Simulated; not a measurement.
# Quasiparticle gap of MoSO (2H monolayer (Janus)), part 2 of 2

How far does one-shot GW move the HSE06 gap of MoSO (2H monolayer (Janus))?

HSE06, then G0W0 on it, plane waves, PAW. Known limits of the many-body steps: finite bands, screening cutoff and k mesh; no spin-orbit coupling in G0W0.

So far. Step 2 (The starting point: HSE06): Over mesh and listed points the gap is 1.635 eV, from k = Γ to k = (0.333, 0.333, 0.000). The least direct gap found is 2.696 eV, at k = (0.333, 0.333, 0.000). The program's warnings for this run: metallic iterate.

In doubt: masses and optical values from hybrid runs of this build are listed as unsure (step 3), which bears on the screening that GW takes from such a start.

### 3. G0W0 on the 6×6×1 mesh

G0W0 replaces the xc potential by a self-energy built once from the orbitals of the start. Levels are corrected in the window of bands that the input names, at points of the mesh.

This step: G0W0 on HSE06, plane waves, PAW; PAW set soft_1.

The input, input.yaml:

```yaml
crystal:
  lattice:
    - [3.0000149636, 0.0, 0.0]
    - [-1.5000074818, 2.5980891702, 0.0]
    - [0.0, 0.0, 28.8]
  atoms:
    - { symbol: Mo, position: [0.3333333333, 0.6666666667, 0.5083329186] }
    - { symbol: O, position: [0.6666666667, 0.3333333333, 0.5482210235] }
    - { symbol: S, position: [0.6666666667, 0.3333333333, 0.4517789765] }
  periodic: [true, true, false]
kpoints:
  mp_grid: { grid: [6, 6, 1] }
hamiltonian:
  xc: hse06
  pseudopotentials: { kind: paw, paw: { folder: soft_1 } }
scf:
  occupations: { method: fixed }
gw:
  n_empty_bands: 202
  ecut_chi: 54.0
  qp_bands: [v2, c2]
  qp_kpoints: band_edges
  screening: { model: contour_deformation }
```

Command:

```console
> dft run input.yaml --threads 4 --pin off --max-ram 17510MiB --backend cpu --events-out ev --progress --plain --runs-dir out
```

Numbers of over 12 decimals in the logs are rounded to 6 here.

Output:

```text
[...]
Crystal: 3 atoms, lattice volume = 224.476 Å³
Basis set: ecut = 420 eV, 4249 PW (Γ)
Bands: 17, of which v1, the nominal top of the filled ones, is band 13 counted from 1 (12 counted from 0)
Symmetry: 6 space group operations
[...]
k-points: 7 of 36 (time reversal used)
[...]
SCF iter   9: F=-6426.995319 eV  HF=-6426.995321 eV  |F-HF|=1.36e-6  |Δ(HF+E_count)|=   4.46e-5  Δρ=4.59e-5  dr2=3.05e-6  ethr=1.09e-6  ⟨swp⟩=2.9  Hψ=273  notcnv=0
SCF 1 stopped early in 9 iterations: F = -6426.995319 eV  dr2 = 3.05e-6
[...]
Frozen-core exchange: fock
SCF iter   1: F=—  HF=-6429.070922 eV  |F-HF|=—  |Δ(HF+E_count)|=         —  Δρ=7.49e-3  dr2=2.38e-1  ethr=1.17e-7  ⟨swp⟩=9.6  Hψ=788  notcnv=0
[...]
SCF iter   8: F=-6429.029123 eV  HF=-6429.029123 eV  |F-HF|=1.22e-7  |Δ(HF+E_count)|=   3.17e-6  Δρ=5.15e-6  dr2=1.01e-6  ethr=3.60e-8  ⟨swp⟩=3.0  Hψ=305  notcnv=0
SCF 2 stopped early in 8 iterations: F = -6429.029123 eV  dr2 = 1.01e-6
hybrid outer 1: dexx = +1.164e-2 eV, tail = 1.89e-5 eV
[...]
Frozen-core exchange: fock
SCF iter   1: F=—  HF=-6429.029041 eV  |F-HF|=—  |Δ(HF+E_count)|=         —  Δρ=2.75e-5  dr2=1.24e-6  ethr=3.64e-7  ⟨swp⟩=3.0  Hψ=305  notcnv=0
[...]
SCF iter   3: F=-6429.029041 eV  HF=-6429.029041 eV  |F-HF|=2.82e-8  |Δ(HF+E_count)|=   4.85e-7  Δρ=6.12e-6  dr2=5.07e-8  ethr=3.01e-10  ⟨swp⟩=4.1  Hψ=376  notcnv=0
SCF 3 converged in 3 iterations: F = -6429.029041 eV  dr2 = 5.07e-8
[...]
NSCF: frozen V_eff on 7 k-points
Exchange-term sweep: 0 of 7 (spin, k) points
Exchange-term sweep: 1 of 7 (spin, k) points
Exchange-term sweep: 2 of 7 (spin, k) points
Exchange-term sweep: 3 of 7 (spin, k) points
Exchange-term sweep: 4 of 7 (spin, k) points
Exchange-term sweep: 5 of 7 (spin, k) points
Exchange-term sweep: 6 of 7 (spin, k) points
Exchange-term sweep: 7 of 7 (spin, k) points
G₀W₀ screening: q 1/7
[... further progress lines ...]
[...]
Free energy (F): -6429.029041 eV
Frozen-core exchange: fock
[...]
Internal energy: -6429.029041 eV  (E = F + TS)
E sigma→0 (E₀):  -6429.029041 eV
Fermi energy:    -6.381900 eV
[...]
--- Band table (eV; the first three rows and the last of 7) ---
  k-point 0: bands = [... 9 lower, -10.0594, -8.7999, -8.7999, -6.3819, -3.5036, -3.5036]
  k-point 1: bands = [... 9 lower, -10.4577, -9.2506, -9.1255, -7.0097, -3.8428, -3.5899]
  k-point 2: bands = [... 9 lower, -11.6929, -9.5528, -9.0594, -7.9453, -3.9094, -3.7203]
  k-point 6: bands = [... 9 lower, -11.8373, -10.7200, -9.8838, -7.4431, -4.7471, -2.7134]
  the weakly bound empty levels are not read free of the cell's end (exact_exchange)
  guard bands above this table: 2 of the run's 17 bands. The solve was not asked for them (output.publish_guard_bands: true or output.eigenvalues: true publishes all)
--- G₀W₀: contour deformation, 6 samples at zero and on the imaginary axis and 2 off it, 36 q-points, 202 empty bands' worth ---
  eigenvalues of the whole cell's RPA ε∞ on this k-mesh (on a slab, of 1 + 4πα/V) = 1.1386, 2.9943, 2.9943; static W/v taken at q = 0 is 0.538428
  gw.qp_kpoints: band_edges: 6 of 7 stored k-points solved, in 1 pass; an edge of the gap read off the rows below is read off those points alone
    valence top: of the k-points left out ik 5 came nearest to being solved in a further pass, in band 13 (counted from 1, as in the quasiparticle table): it holds the edge there only if its correction is more favourable than any solved in that band by at least 1.245 eV; those differ by 0.092 eV
    conduction bottom: of the k-points left out ik 5 came nearest to being solved in a further pass, in band 14 (counted from 1, as in the quasiparticle table): it holds the edge there only if its correction is more favourable than any solved in that band by at least 0.528 eV; those differ by 0.128 eV
    ik  band        ε_KS         Σx   Σc(E_QP)       V_xc       Z   E_QP_lin       E_QP  E_QP is
     0    12     -8.7999   -20.9981     1.8507   -19.5673  0.7501    -8.3836    -8.3801  root
     0    13     -6.3819   -21.4088     1.4999   -20.3315  0.7502    -5.9617    -5.9593  root
     0    14     -3.5036   -16.3060    -3.7599   -20.9527  0.7458    -2.5984    -2.6169  root
     0    15     -3.5036   -16.3060    -3.7599   -20.9527  0.7458    -2.5984    -2.6169  root
     1    12     -9.1255   -20.4650     1.8678   -18.9786  0.7480    -8.7472    -8.7441  root
     1    13     -7.0097   -21.7542     1.7297   -20.4822  0.7467    -6.5552    -6.5520  root
     1    14     -3.8428   -14.2548    -3.5528   -18.5868  0.7555    -3.0501    -3.0637  root
     1    15     -3.5899   -15.8832    -3.5076   -20.2537  0.7455    -2.7094    -2.7271  root
     2    12     -9.0594   -20.5055     2.1945   -18.6714  0.7510    -8.7013    -8.6989  root
     2    13     -7.9453   -21.0142     1.8891   -19.5498  0.7427    -7.5240    -7.5207  root
     2    14     -3.9094   -14.4966    -3.7113   -18.9789  0.7508    -3.1244    -3.1385  root
     2    15     -3.7203   -16.0607    -3.8389   -20.7587  0.7454    -2.8437    -2.8613  root
     3    12     -8.8019   -20.7517     2.4396   -18.6721  0.7535    -8.4443    -8.4418  root
     3    13     -7.6576   -20.7276     1.8493   -19.2614  0.7504    -7.2771    -7.2746  root
     3    14     -3.6800   -15.4421    -4.0651   -20.2949  0.7395    -2.8756    -2.8923  root
     3    15     -3.5186   -16.7465    -4.2021   -21.8143  0.7394    -2.6331    -2.6529  root
     4    12     -9.1495   -19.9938     2.4608   -17.8096  0.7472    -8.8744    -8.8728  root
     4    13     -7.7239   -21.6389     1.9127   -20.1925  0.7438    -7.2615    -7.2577  root
     4    14     -4.1697   -14.3272    -3.4956   -18.6080  0.7579    -3.3716    -3.3846  root
     4    15     -3.5098   -15.6090    -3.8773   -20.3020  0.7405    -2.6762    -2.6941  root
     6    12     -9.8838   -22.4727     3.4754   -19.4382  0.7201    -9.4476    -9.4429  root
     6    13     -7.4431   -20.0980     0.8867   -19.5854  0.7556    -7.0709    -7.0689  root
     6    14     -4.7471   -16.4167    -3.3034   -20.6187  0.7517    -3.8319    -3.8484  root
     6    15     -2.7134   -13.5156    -4.0995   -18.3605  0.7478    -1.9524    -1.9681  root
```

The job ended after 2.1 min (4 threads of Arm Neoverse V2, shared host; peak memory 2.5 GiB; 6.7 min of CPU time).

Numbers from this step:

```
bands summed                                    : 215
plane waves in the screening matrix             : 197
q-points in the mesh                            : 36
G0W0 gap over the corrected points              : 2.111 eV
k of the valence top                            : 0, 0, 0
k of the conduction bottom                      : 0.3333, 0.3333, 0
starting gap on the mesh                        : 1.635 eV
Z at the valence top                            : 0.7502
Z at the conduction bottom                      : 0.7517
least direct G0W0 gap over the corrected points : 3.221 eV
```

Over 6 of 7 irreducible mesh points the G0W0 gap is 2.111 eV, from k = Γ to k = (0.333, 0.333, 0.000). The HSE06 gap of this run on the mesh is 1.635 eV. The two states that bound the G0W0 gap lie that far apart at the start, so the correction of the gap is 2.111 − 1.635 = +0.476 eV. The program's warnings for this run: metallic iterate.

Labels follow the order of the start: v1 is the top filled band, c1 the lowest empty one; levels that stay degenerate share a row, the window can cut a multiplet, doubted levels are not marked in this list, bands outside the window were not corrected, and the list may be a part of the corrected levels. Levels before and after the correction, in eV, zero at the valence-band top of each column:

|  | conduction bottom | valence top |
| --- | --- | --- |
| HSE06 | 1.63 | 0.00 |
| G0W0 | 2.11 | 0.00 |

|  | level | occupation | energy (eV) |
| --- | --- | --- | --- |
| HSE06 | Γ v2 | 2 | -2.418 |
| HSE06 | Γ v1 | 2 | 0.000 |
| HSE06 | Γ c1-c2 | 0 | 2.878 |
| HSE06 | (0.333 0.333 0) v2 | 2 | -3.502 |
| HSE06 | (0.333 0.333 0) v1 | 2 | -1.061 |
| HSE06 | (0.333 0.333 0) c1 | 0 | 1.635 |
| HSE06 | (0.333 0.333 0) c2 | 0 | 3.668 |
| G0W0 | Γ v2 | 2 | -2.421 |
| G0W0 | Γ v1 | 2 | 0.000 |
| G0W0 | Γ c1-c2 | 0 | 3.342 |
| G0W0 | (0.333 0.333 0) v2 | 2 | -3.484 |
| G0W0 | (0.333 0.333 0) v1 | 2 | -1.110 |
| G0W0 | (0.333 0.333 0) c1 | 0 | 2.111 |
| G0W0 | (0.333 0.333 0) c2 | 0 | 3.991 |

The parts of the quasiparticle energy for the two states that bound the G0W0 gap, in eV on the run's own scale (QP = start + Σx + Σc − Vxc, with Σc at the quasiparticle energy):

| edge | k | band | start | Σx | Σc | Vxc | Z | QP |
| --- | --- | --- | --- | --- | --- | --- | --- | --- |
| valence top | Γ | 13 | −6.382 | −21.409 | 1.500 | −20.331 | 0.750 | −5.959 |
| conduction bottom | (0.333, 0.333, 0.000) | 14 | −4.747 | −16.417 | −3.303 | −20.619 | 0.752 | −3.848 |

For a hybrid start, Vxc holds its share of exact exchange.

### 4. The runs together

Each gap is the least one over the points named; times are wall times on shared hosts, not benchmarks. A G0W0 time includes the run's own self-consistent start. Runs with listed points see these and the mesh alone, so an edge that moves elsewhere is missed.

| level | mesh | files, cutoff | bands summed, screening | points | gap (eV) | valence top | conduction bottom | least direct gap (eV) | time |
| --- | --- | --- | --- | --- | --- | --- | --- | --- | --- |
| HSE06 | 6×6×1 | soft_1 PAW, 420 eV | - | mesh and listed points | 1.635 | Γ | (0.333, 0.333, 0.000) | 2.696 | 32 s |
| G0W0@HSE06 | 6×6×1 | soft_1 PAW, 420 eV | 215, 54 eV | 6 of 7 irreducible mesh points | 2.111 | Γ | (0.333, 0.333, 0.000) | 3.221 | 2.1 min |

### 5. Results

```yaml
hse06_gap_over_mesh_and_listed_points: 1.635 eV, from k = Γ to k = (0.333, 0.333, 0.000)
g0w0_hse06_gap_over_6_of_7_irreducible_mesh_points: 2.111 eV, from k = Γ to k = (0.333, 0.333, 0.000)
gw_settings: 6×6×1 mesh, 202 empty bands, screening to 54 eV, PAW set soft_1 files
known_limits: finite bands, screening cutoff and k mesh; no spin-orbit coupling in G0W0
```

In words: Over 6 of 7 irreducible mesh points the G0W0 gap is 2.111 eV, from k = Γ to k = (0.333, 0.333, 0.000). The HSE06 gap of this run on the mesh is 1.635 eV. The two states that bound the G0W0 gap lie that far apart at the start, so the correction of the gap is 2.111 − 1.635 = +0.476 eV. The valence state moves by −5.959 − (−6.382) = +0.423 eV and the conduction state by −3.848 − (−4.747) = +0.899 eV, on the run's own scale; how far single levels stand from their limit in bands is not shown. Both edges that HSE06 shows over mesh and listed points lie at k points where levels were corrected. Levels at other points were not corrected, so a lower G0W0 gap elsewhere in the zone is not ruled out. No second run with other bands and screening cutoff is shown, so the distance to the basis limit is not known. On another start, G0W0@PBE runs of this series (6×6×1 mesh, soft_1 PAW; not shown as steps) give 2.120 eV with 84 bands and 27 eV, 1.913 eV with 215 bands and 54 eV, 1.880 eV with 448 bands and 90 eV and 1.900 eV with 812 bands and 135 eV. G0W0 on other starts in this series, not shown as steps and not all at these settings: 1.913 eV on PBE (6×6×1, soft_1 PAW, 215 bands, 54 eV). Two runs of this series at another level, not shown as steps, test spin-orbit coupling. PBE+SOC against PBE: 1.083 − 1.088 = −0.005 eV, with the same mesh, set of files (read in its fully relativistic form for the spin-orbit run) and cutoff, and both edges at the same k points. What spin-orbit coupling does to the G0W0 levels was not computed, so no sum with the G0W0 gap is formed. For the G0W0 step: the program's warnings for this run: metallic iterate. The G0W0 runs are scalar-relativistic. No pair of G0W0 runs that differ in the mesh alone is shown (6×6×1 is a supercell whose nearest images lie 18 Å apart), so the error from the mesh is not known here. G0W0 is shown with one set of atomic data (soft_1 PAW), so the error from the files is not known here.

[Paths, hosts, dates, memory and timing lines, banners, echoed tables and standing remarks are left out of the program output.]

[Logs are printed without paths, hosts, clocks, repeated set-up lines and the standing remarks that a program may print on its own settings, such as how far it seeks lower states.]

[Runs of the session that timed out or met a known fault of the program may be left out.]

[Cells called generated may have been cut or substituted from an entry of the Crystallography Open Database or the Materials Project.]

[Hosts, paths, dates, database ids (printed as entryN), source tags and the programs' standing remarks are cut or masked in the printed files.]
